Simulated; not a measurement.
## Quasiparticle gap of MgI2/MgI2 (1T bilayer)

How far does one-shot GW move the PBE gap of MgI2/MgI2 (1T bilayer)?

Main program and level: unnamed code; PBE, then G0W0 on it, plane waves, PAW.

### 1. Starting point

The cell holds 6 atoms: 2 Mg and 4 I. Its edges and angles: a = 4.210 Å, b = 4.210 Å, c = 47.000 Å, α = 90.0°, β = 90.0°, γ = 120.0°. Regions: layer 1 (MgI2), 3 atoms (1 Mg and 2 I); layer 2 (MgI2), 3 atoms (1 Mg and 2 I). Vacuum lies along c.

The start is a generated structure, not a measured one. In the band run's own cell and settings the largest force is 0.10 eV/Å. Spin-orbit coupling is left out unless a step names it. The default PAW set here is soft_2. Its files were made with PBE. The Coulomb interaction is cut off across the vacuum.

### 2. Relaxation

The structure is relaxed first.

This step: DFT, PBE-D3(BJ), plane waves, PAW.

The input, input.yaml:

```yaml
crystal:
  lattice:
    - [4.21, 0.0, 0.0]
    - [-2.105, 3.6459669499, 0.0]
    - [0.0, 0.0, 47.0]
  atoms:
    - { symbol: Mg, position: [0.0, 0.0, 0.4304255319] }
    - { symbol: I, position: [0.3333333333, 0.6666666667, 0.4659574468] }
    - { symbol: I, position: [0.6666666667, 0.3333333333, 0.3948936171] }
    - { symbol: Mg, position: [0.6666666667, 0.3333333333, 0.5695744681] }
    - { symbol: I, position: [0.3333333333, 0.6666666667, 0.6051063829] }
    - { symbol: I, position: [0.0, 0.0, 0.5340425532] }
  periodic: [true, true, false]
kpoints:
  mp_grid: { grid: [6, 6, 1] }
hamiltonian:
  xc: pbe
  dispersion: d3bj
scf:
  occupations: { method: fermi_dirac, width: 0.02 }
relax:
  f_tol: 0.01
  max_steps: 100
  cell: {}
output:
  write_density: true
  write_potential: true
  elf: true
  volumetric_format: npy
```

Launch:

```sh
dft run input.yaml --threads 4 --pin off --max-ram 17510MiB --backend cpu --events-out ev --progress --plain --runs-dir out
```

Numbers of over 12 decimals in the logs are rounded to 6 here.

What it wrote:

```text
Engine: dft, aarch64-unknown-linux-gnu
Pseudopotentials: kind: paw
Pseudopotential: Mg, paw, valence charge 10, recommended cutoff 420 eV (normal), Mg.paw
Pseudopotential: I, paw, valence charge 17, recommended cutoff 420 eV (normal), I.paw
Functional definition: PBE
  parameter kappa = 0.804
  parameter beta = 0.066725
  exchange = pbe_x(kappa = kappa, mu = beta*pi^2/3)
  correlation = pbe_c(beta = beta)
Crystal: 6 atoms, lattice volume = 721.427 Å³
Basis set: ecut = 420 eV, 13939 PW (Γ), exchange–correlation on 60×60×640 points (8 copies of the dense FFT grid, shifted against one another)
Bands: 53, of which v1, the nominal top of the filled ones, is band 44 counted from 1 (43 counted from 0)
Symmetry: 6 space group operations
Space group: P3m1 (ITA 156), of the structure as read, at distance tolerance 9.0e-5 Å
k-points: 7 of 36 (time reversal used)
Non-local potential: Mg, projectors of the file, l = 0: 3, l = 1: 2, l = 2: 1
Non-local potential: I, projectors of the file, l = 0: 2, l = 1: 2, l = 2: 2, l = 3: 2
PAW form: soft (Blöchl's): semilocal exchange-correlation on the pseudo side does not see the compensation charge
PAW one-centre angular grid: Mg, 110 points (default); XC on 64 Gauss nodes
PAW one-centre angular grid: I, 590 points (default); XC on 64 Gauss nodes
Initial density: superposition of atomic densities (neutral atoms: chi_scale 0, normalization atom), corrected by the library's trained network
Initial wavefunctions: pseudopotential atomic-orbital guess
Functional: x = pbe(κ = 0.804, μ = 0.219515), c = pbe(β = 0.066725)
SCF iter   1: F=—  HF=-33907.162812 eV  |F-HF|=—  |Δ(HF+E_count)|=         —  Δρ=4.82e-4  dr2=7.00e-3  ethr=1.77e-3  ⟨swp⟩=23.6  Hψ=2577  notcnv=0
preconditioner: auto → Resta (q_TF=auto, 1.921 Å⁻¹)  ε∞=1.6  [insulator: Δε(μ)=3.533 eV  Ē_g=9.864 eV  σ=0.020 eV  W_gap=1.00  n_scr=106 (ndim 8)  ℏωp=7.8 eV  f_vac=0.710  D(μ)=0.00/eV (n_scr^D=0)  ε∞_Penn≈1.6  vacuum switching on, ρ_ref=7.1e-3 e/Å³]
SCF iter   2: F=—  HF=-33907.159196 eV  |F-HF|=—  |Δ(HF+E_count)|=   3.62e-3  Δρ=3.06e-4  dr2=2.04e-3  ethr=7.95e-6  ⟨swp⟩=4.7  Hψ=951  notcnv=0  defer=25
SCF iter   3: F=—  HF=-33907.159108 eV  |F-HF|=—  |Δ(HF+E_count)|=   8.86e-5  Δρ=1.52e-4  dr2=2.73e-4  ethr=2.32e-6  ⟨swp⟩=3.0  Hψ=516  notcnv=0  defer=25
SCF iter   4: F=—  HF=-33907.159323 eV  |F-HF|=—  |Δ(HF+E_count)|=   2.15e-4  Δρ=5.59e-5  dr2=3.64e-5  ethr=3.10e-7  ⟨swp⟩=3.0  Hψ=551  notcnv=0  defer=25
SCF iter   5: F=—  HF=-33907.159177 eV  |F-HF|=—  |Δ(HF+E_count)|=   1.45e-4  Δρ=1.68e-5  dr2=2.18e-6  ethr=4.13e-8  ⟨swp⟩=2.9  Hψ=509  notcnv=0  defer=25
SCF iter   6: F=—  HF=-33907.159181 eV  |F-HF|=—  |Δ(HF+E_count)|=   3.88e-6  Δρ=5.11e-6  dr2=6.25e-7  ethr=2.48e-9  ⟨swp⟩=3.0  Hψ=651  notcnv=0  defer=25
SCF iter   7: F=-33907.159182 eV  HF=-33907.159182 eV  |F-HF|=1.85e-7  |Δ(HF+E_count)|=   2.07e-7  Δρ=2.41e-6  dr2=9.47e-8  ethr=1.14e-10  ⟨swp⟩=12.0  Hψ=3020  notcnv=0
SCF 1 converged in 7 iterations: F = -33907.159182 eV  dr2 = 9.47e-8
  greatest PAW one-centre occupation: 1.000 electrons in one spin orbital (limit 2), on the Mg atom at site 0 (counted from 0), in its partial waves of l = 0
relax step   1: F+E_penalty+E_count = -33907.15918176 eV  Δ(F+E_penalty+E_count) = +0.000e0 eV  max|allowed force component| = 2.252e-1 eV/Å  Δτ_max = 0.0000 Å  P = -1.632 N/m  Ω = 721.427 Å³  fix = [c, alpha, beta]  reactions: c -0.000 N/m  (7 SCF iters, dr2 threshold 1.00e-7 eV, accepted)
[...]
relax step   2: F+E_penalty+E_count = -33907.18720543 eV  Δ(F+E_penalty+E_count) = -2.802e-2 eV  max|allowed force component| = 1.763e-1 eV/Å  Δτ_max = 0.1927 Å  P = -0.591 N/m  Ω = 711.602 Å³  energy of the carried Pulay correction = +2.362e-4 eV  fix = [c, alpha, beta]  reactions: c -0.000 N/m  (7 SCF iters, dr2 threshold 6.00e-7 eV, accepted)
[...]
relax step   3: F+E_penalty+E_count = -33907.19915951 eV  Δ(F+E_penalty+E_count) = -1.195e-2 eV  max|allowed force component| = 7.466e-2 eV/Å  Δτ_max = 0.0304 Å  P = -0.582 N/m  Ω = 706.940 Å³  energy of the carried Pulay correction = +3.494e-4 eV  fix = [c, alpha, beta]  reactions: c -0.000 N/m  (5 SCF iters, dr2 threshold 6.00e-7 eV, accepted)
[...]
relax step   4: F+E_penalty+E_count = -33907.20681008 eV  Δ(F+E_penalty+E_count) = -7.651e-3 eV  max|allowed force component| = 1.665e-2 eV/Å  Δτ_max = 0.0259 Å  P = -0.121 N/m  Ω = 695.589 Å³  energy of the carried Pulay correction = +6.282e-4 eV  fix = [c, alpha, beta]  reactions: c -0.000 N/m  (6 SCF iters, dr2 threshold 3.48e-7 eV, accepted)
[...]
relax step   5: F+E_penalty+E_count = -33907.20711948 eV  Δ(F+E_penalty+E_count) = -3.094e-4 eV  max|allowed force component| = 6.398e-3 eV/Å  Δτ_max = 0.0107 Å  P = +0.023 N/m  Ω = 693.854 Å³  energy of the carried Pulay correction = +6.712e-4 eV  fix = [c, alpha, beta]  reactions: c +0.000 N/m  (6 SCF iters, dr2 threshold 1.73e-8 eV, accepted)
[...]
relax step   6: F+E_penalty+E_count = -33907.20642182 eV  Δ(F+E_penalty+E_count) = +6.977e-4 eV  max|allowed force component| = 6.392e-3 eV/Å  Δτ_max = 0.0000 Å  P = +0.024 N/m  Ω = 693.854 Å³  fix = [c, alpha, beta]  reactions: c +0.000 N/m  stress off target by 2.43e-2 N/m on what of the cell is left free  SCF on the basis re-selected at this cell (its energy is not comparable with the rows above)  (6 SCF iters)
basis re-selected at this cell: Δ(F+E_penalty+E_count) = +6.977e-4 eV, ΔP = +0.001 N/m vs the last step (what re-selecting the basis moved, of the pressure what is left beyond the Pulay correction that the steps carried, after the strain that the cell walked since its last selection, with what the two solves' SCF thresholds leave and, on support functions, any second-order correction that the steps lacked; it is no m [...]
SCF converged after 6 iterations
Free energy (F): -33907.206422 eV
Harris-Foulkes:  -33907.206422 eV  (|F-HF|=4.37e-10)
Internal energy: -33907.206422 eV  (E = F + TS)
E sigma→0 (E₀):  -33907.206422 eV
Fermi energy:    -4.557179 eV
--- Per-component energies (eV) ---
  E_band       = -3232.826623
  E_kinetic    = 908.168513
  E_local      = -363535.827413  (includes V_loc(G=0)·N_el)
  E_nonlocal   = -171.205538
  E_hartree    = 180941.628903
  E_xc         = -570.587611
  E_vxc        = -589.711928  (∫ρ·V_xc dr)
  E_paw        = -19852.594348  (= ΣΔE_a)
  E_vpaw       = -1727.507869  (= ΣTr[D̂ρ^β])
  E_aug_tail   = -0.000062  (compensation charges beyond the density's cutoff)
  E_ewald      = 168374.851925
  E_disp       = -1.640791  (pairwise vdW)
  E_smearing   = -0.000000  (= −TS)
  E_closure    = -0.000000  (closes the sum)
  Σ components = -33907.206422   (vs F -33907.206422, Δ=0.00e0)
--- Forces (eV/Å), atoms counted from 1 ---
  atom   1  Mg    -0.00000000    -0.00000000     0.00008645
  atom   2  I      0.00000000     0.00000000     0.00333489
  atom   3  I      0.00000000    -0.00000000    -0.00630814
  atom   4  Mg    -0.00000000     0.00000000    -0.00034757
  atom   5  I     -0.00000000    -0.00000000     0.00639220
  atom   6  I      0.00000000     0.00000000    -0.00315810
  max |Σ_I F_I| component: 2.66e-7 eV/Å
--- 2D stress c σ (N/m, compression-positive) ---
        0.024344      -0.000000       0.000000
        0.000000       0.024344       0.000000
        0.000000       0.000000       0.000000
  P = ½ c Tr σ = 0.0243 N/m
--- Band table (eV; the first three rows and the last of 7) ---
  k-point 0: bands = [... 40 lower, -6.3807, -6.3807, -6.3267, -6.3267, -2.3711, -1.8831 (-1.8831°), -1.4305 (-1.4305°), -1.3670 (-1.3670°), ... 5 higher]
  k-point 1: bands = [... 40 lower, -6.8931, -6.6037, -6.4894, -6.4055, -1.6281 (-1.6281°), -1.5067 (-1.5067°), -0.8410 (-0.8410°), -0.7258 (-0.7258°), ... 5 higher]
  k-point 2: bands = [... 40 lower, -7.0812, -6.8007, -6.7604, -6.6450, -2.3236, -2.2040, -0.9828, -0.7622, ... 5 higher]
  k-point 6: bands = [... 40 lower, -7.3518, -7.1724, -7.1647, -6.9948, -1.9717, -1.9148, -0.2633, 0.0119, ... 5 higher]
  ° read free of the cell's end (the report's vacuum.weakly_bound_levels)
--- Relaxed structure (5 steps of the walk, 5 accepted, 1 SCFs on fresh bases) ---
  F+E_penalty+E_count = -33907.20642182 eV   max|allowed force component| = 6.392e-3 eV/Å   (the final SCF, on the basis selected at the relaxed cell)
  cell:  # Å, volume = 693.8539 Å³
    - [4.128761, 0.0, 0]
    - [-2.064381, 3.575612, 0]
    - [0, 0, 47.0]
  atoms:
    - { symbol: Mg, position: [-4.648018537903446e-18, 0, 0.427178] }
    - { symbol: I, position: [0.333333, 0.666667, 0.462856] }
    - { symbol: I, position: [0.666667, 0.333333, 0.391435] }
    - { symbol: Mg, position: [0.666667, 0.333333, 0.572818] }
    - { symbol: I, position: [0.333333, 0.666667, 0.608565] }
    - { symbol: I, position: [4.443557992132829e-18, 0, 0.537147] }
```

The job ended after 40 s (4 threads of Arm Neoverse V1, shared host; peak memory 1.2 GiB).

The steps of the relaxation:

```
step  energy less that of the first step (eV)  largest force component (eV/Å)  volume (Å³)
   1                                   0.0000                          0.2252       721.43
   2                                  -0.0280                          0.1763       711.60
   3                                  -0.0400                          0.0747       706.94
   4                                  -0.0476                          0.0166       695.59
   5                                  -0.0479                          0.0064       693.85
  6*                                  -0.0472                          0.0064       693.85
```

Relaxation steps marked * repeat the geometry before them on a plane-wave basis chosen anew for their cell, so energy and pressure can jump there.

The run keeps the 6 symmetry operations that it works with, so distortions that break them were not tested.

```
cell as run  before  after  change
      a (Å)   4.210  4.129  -1.9 %
      b (Å)   4.210  4.129  -1.9 %
```

The atoms that moved most (Å, along periodic axes as changes of fractional coordinates times the final cell, across vacuum about the mean position):

```
atom     dx     dy      dz  length
  I5  0.000  0.000   0.163   0.163
  I3  0.000  0.000  -0.163   0.163
 Mg1  0.000  0.000  -0.153   0.153
 Mg4  0.000  0.000   0.152   0.152
  I6  0.000  0.000   0.146   0.146
  I2  0.000  0.000  -0.146   0.146
```

Final coordinates:

```xyz
6
Lattice="4.1288 0.0000 0.0000 -2.0644 3.5756 0.0000 0.0000 0.0000 47.0000" Properties=species:S:1:pos:R:3
Mg    0.0000    0.0000   20.0774
I     0.0000    2.3837   21.7542
I     2.0644    1.1919   18.3975
Mg    2.0644    1.1919   26.9225
I     0.0000    2.3837   28.6026
I     0.0000    0.0000   25.2459
```

### 3. Bands along the symmetry lines

Levels along a band path and on the mesh show where this functional puts the band edges.

This step: DFT, PBE, plane waves, PAW.

The cell differs from the one that the last finished run ended in (c 47.000 → 43.600 Å).

The input, input.yaml:

```yaml
crystal:
  lattice:
    - [4.1287612914, 0.0, 0.0]
    - [-2.0643806457, 3.5756121646, 0.0]
    - [0.0, 0.0, 43.6]
  atoms:
    - { symbol: Mg, position: [0.0, 0.0, 0.4214988166] }
    - { symbol: I, position: [0.3333333333, 0.6666666667, 0.4599594424] }
    - { symbol: I, position: [0.6666666667, 0.3333333333, 0.382969113] }
    - { symbol: Mg, position: [0.6666666667, 0.3333333333, 0.5784963122] }
    - { symbol: I, position: [0.3333333333, 0.6666666667, 0.617030887] }
    - { symbol: I, position: [0.0, 0.0, 0.5400439297] }
  periodic: [true, true, false]
kpoints:
  mp_grid: { grid: [6, 6, 1] }
  band_path:
    path:
      - [0, 0, 0]
      - [0.5, 0, 0]
      - [0.3333333333333, 0.3333333333333, 0]
      - [0, 0, 0]
    npoints: 10
hamiltonian:
  xc: pbe
scf:
  occupations: { method: fermi_dirac, width: 0.02 }
  n_extra_bands: 6
output:
  eigenvalues: true
  forces: true
  stress: true
  write_density: true
  write_potential: true
  elf: true
  volumetric_format: npy
```

What it wrote:

```text
[...]
Crystal: 6 atoms, lattice volume = 643.660 Å³
Basis set: ecut = 420 eV, 12409 PW (Γ), exchange–correlation on 60×60×600 points (8 copies of the dense FFT grid, shifted against one another)
Bands: 50, of which v1, the nominal top of the filled ones, is band 44 counted from 1 (43 counted from 0)
Symmetry: 6 space group operations
[...]
k-points: 7 of 36 (time reversal used)
[...]
SCF iter   1: F=—  HF=-33905.568714 eV  |F-HF|=—  |Δ(HF+E_count)|=         —  Δρ=5.10e-4  dr2=5.07e-3  ethr=1.77e-3  ⟨swp⟩=23.7  Hψ=2429  notcnv=0
[...]
SCF iter   7: F=-33905.565626 eV  HF=-33905.565626 eV  |F-HF|=1.52e-7  |Δ(HF+E_count)|=   1.92e-7  Δρ=1.85e-6  dr2=6.15e-8  ethr=1.14e-10  ⟨swp⟩=27.0  Hψ=3378  notcnv=0
SCF 1 converged in 7 iterations: F = -33905.565626 eV  dr2 = 6.15e-8
[...]
NSCF: frozen V_eff on 31 k-points
WARN: The input density's exchange-correlation potential varies sharply where the density is thin. Do not read a vacuum level from v_tot or v_xc, or from such a field of the output density. On a cell that repeats whose density bears no net charge and no dipole along the vacuum's axis use v_es (v_loc + v_h of the components); under efield.dipole_correction with no amplitude use v_es + v_field, which holds any external [...]
SCF converged after 7 iterations
Free energy (F): -33905.565626 eV
[...]
Internal energy: -33905.565626 eV  (E = F + TS)
E sigma→0 (E₀):  -33905.565626 eV
Fermi energy:    -4.556999 eV
[...]
--- Forces (eV/Å), atoms counted from 1 ---
  atom   1  Mg     0.00000000     0.00000000    -0.02658483
  atom   2  I      0.00000000     0.00000000    -0.00648231
  atom   3  I      0.00000000     0.00000000    -0.10239486
  atom   4  Mg    -0.00000000     0.00000000     0.02614076
  atom   5  I      0.00000000     0.00000000     0.10266124
  atom   6  I      0.00000000     0.00000000     0.00669009
  max |Σ_I F_I| component: 3.01e-5 eV/Å
--- 2D stress c σ (N/m, compression-positive) ---
        1.945638       0.000000       0.000000
        0.000000       1.945638       0.000000
        0.000000       0.000000       0.000000
  P = ½ c Tr σ = 1.9456 N/m
--- Band table (eV; the first three rows and the last of 7) ---
  k-point 0: bands = [... 40 lower, -6.3805, -6.3805, -6.3266, -6.3266, -2.3709, -1.8828 (-1.8828°), -1.4303 (-1.4303°), -1.3668 (-1.3668°), ... 2 higher]
  k-point 1: bands = [... 40 lower, -6.8930, -6.6036, -6.4892, -6.4054, -1.6279 (-1.6279°), -1.5064 (-1.5064°), -0.8404 (-0.8405°), -0.7249 (-0.7250°), ... 2 higher]
  k-point 2: bands = [... 40 lower, -7.0811, -6.8005, -6.7602, -6.6448, -2.3234, -2.2038, -0.9826, -0.7620, ... 2 higher]
  k-point 6: bands = [... 40 lower, -7.3516, -7.1721, -7.1646, -6.9946, -1.9716, -1.9145, -0.2631, 0.0122, ... 2 higher]
  ° read free of the cell's end (the report's vacuum.weakly_bound_levels)
```

Elapsed: 21 s, on 4 threads; peak memory 1.4 GiB.

Numbers from this step:

```yaml
filled_bands: 44
gap: 3.545 eV
valence_top_at: Γ
conduction_bottom_at: M
least_direct_gap: 3.956 eV
cell_height: 43.6 Å
thickness_between_outer_atoms: 10.21 Å
ionisation_potential_top_face: 6.329 eV
electron_affinity_top_face: 2.784 eV
```

Over mesh and path the gap is 3.545 eV, from k = Γ to k = (0.500, 0.000, 0.000). The least direct gap found is 3.956 eV, at k = Γ. The program's warnings for this run: xc potential rough in thin density.

The electronic bands at the labelled points (eV, zero at the top of the highest nominally filled band):

```
  point  band 41  band 42  band 43  band 44  band 45  band 46  band 47  band 48
      Γ    -0.05    -0.05     0.00     0.00     3.96     4.44     4.90     4.96
halfway    -0.75    -0.35    -0.30    -0.19     4.46     4.57     5.45     5.66
      M    -0.87    -0.66    -0.57    -0.44     3.54     3.69     5.27     5.36
halfway    -1.00    -0.87    -0.72    -0.60     4.10     4.24     5.96     6.05
      K    -1.03    -0.85    -0.84    -0.67     4.35     4.41     6.06     6.34
halfway    -0.81    -0.74    -0.52    -0.29     4.74     4.87     5.95     5.96
      Γ    -0.05    -0.05     0.00     0.00     3.96     4.44     4.90     4.96
```

Electrostatic potential energy in the ca plane at fractional y = 0.000, with atoms of Mg and I within 0.2 Å of it. With pseudopotentials it is smooth inside the atoms' cores, unlike the true potential.

Values in eV, 6 rows by 16 columns, each cell a mean:
```
  0   0   0   0   0   0  -1  -3 -19 -21  -4  -1  -2 -16 -14  -9
  0   0   0   0   0   0  -1  -4  -7  -8  -4  -2  -1  -7 -12  -5
  0   0   0   0   0   0  -3  -7  -3  -3  -7  -4  -1  -1  -2  -6
  0   0   0   0   0   0  -3  -6  -4  -3  -6  -3  -1  -2  -3  -5
  0   0   0   0   0   0  -1  -3 -10 -11  -4  -1  -1 -11 -17  -5
  0   0   0   0   0   0  -1  -4 -21 -23  -5  -1  -2 -16  -9 -10
```
Columns run along c (16.0 Å, from fractional 0.22 to 0.59 of the cell; values clipped at the 3rd and 97th percentile), rows up along a (4.1 Å). Atoms in or near the plane, at fractional coordinates: Mg at (0.42, 0.00), I at (0.54, 0.00).

Valence density in the ca plane at fractional y = 0.000, with atoms of Mg and I within 0.2 Å of it. It is the smooth field of the valence electrons, not physical close to the nuclei.

Values in units of 1e0 e/Å³, 6 rows by 16 columns, each cell a mean:
```
0.0 0.0 0.0 0.0 0.0 0.0 0.0 0.1 2.4 4.0 0.1 0.0 0.1 2.0 6.0 0.3
0.0 0.0 0.0 0.0 0.0 0.0 0.1 0.2 0.1 0.1 0.2 0.1 0.0 0.3 0.5 0.2
0.0 0.0 0.0 0.0 0.0 0.0 0.1 0.3 0.1 0.1 0.3 0.2 0.0 0.0 0.1 0.1
0.0 0.0 0.0 0.0 0.0 0.0 0.1 0.3 0.1 0.1 0.3 0.2 0.0 0.1 0.1 0.1
0.0 0.0 0.0 0.0 0.0 0.0 0.0 0.1 0.2 0.2 0.1 0.1 0.0 0.5 0.9 0.2
0.0 0.0 0.0 0.0 0.0 0.0 0.0 0.1 4.5 7.5 0.1 0.0 0.1 2.9 9.1 0.4
```
Columns run along c (16.0 Å, from fractional 0.22 to 0.59 of the cell), rows up along a (4.1 Å). Atoms in or near the plane, at fractional coordinates: Mg at (0.42, 0.00), I at (0.54, 0.00).

(Continued in part 2 of 2.)

[Paths, hosts, dates, memory and timing lines, banners, echoed tables and standing remarks are left out of the program output.]

[Logs are printed without paths, hosts, clocks, repeated set-up lines and the standing remarks that a program may print on its own settings, such as how far it seeks lower states.]

[Runs of the session that timed out or met a known fault of the program may be left out.]

[Cells called generated may have been cut or substituted from an entry of the Crystallography Open Database or the Materials Project.]

[Hosts, paths, dates, database ids (printed as entryN), source tags and the programs' standing remarks are cut or masked in the printed files.]
